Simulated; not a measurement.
# Calculated records

I(V) of Pd(111) + 2 layers Ag(111) / 4.0 Å vacuum / Pd(111). The cell holds 24 atoms: 22 Pd and 2 Ag. Its edges and angles: a = 2.751 Å, b = 2.751 Å, c = 67.944 Å, α = 90.0°, β = 90.0°, γ = 120.0°. It derives from Pd and Ag. Regions: left lead, 13 atoms (11 Pd and 2 Ag); right lead, 11 atoms (11 Pd). Vacuum lies along c. The calculation used plane-wave DFT, PBE, PAW files; density and current solved under bias between two reservoirs (Landauer), atoms on ideal sites; PAW set soft_1 (and 1 further level or step), with cutoff 420 eV, 8×8×1 k-mesh, Fermi-Dirac occupations, smearing width 0.1 eV, lead face Pd(111), overlayer Ag(111), overlayer layers 2, gap 4 A, plane to plane, PAW set soft 1 in one of its runs. The conductance at 0 V is 3.3e14 S/m². The current density at -1 V is -3.07e14 A/m². The current density at -0.5 V is -1.52e14 A/m² and the current density at 0.5 V is 1.30e14 A/m². The current density at 1 V is 2.51e14 A/m² and the voltage drop at 1 V is 0.930 V. It took 1 run, 21 min in all on 4 threads of Arm Neoverse V1, shared host (the runs of this entry). The junction passes 2.5e14 A/m² at 1 V and has a conductance of 3.3e14 S/m² at 0 V. With 0.28 G0 per surface cell the junction lies between tunnelling and contact. The program's warnings: xc potential rough in thin density. On every other k-point the current differs by up to 8.3 % (at 0.5 V), a sign, though no proof, that the mesh serves.

[Hosts, paths, dates, database ids (printed as entryN), source tags and the programs' standing remarks are cut or masked in the printed files.]
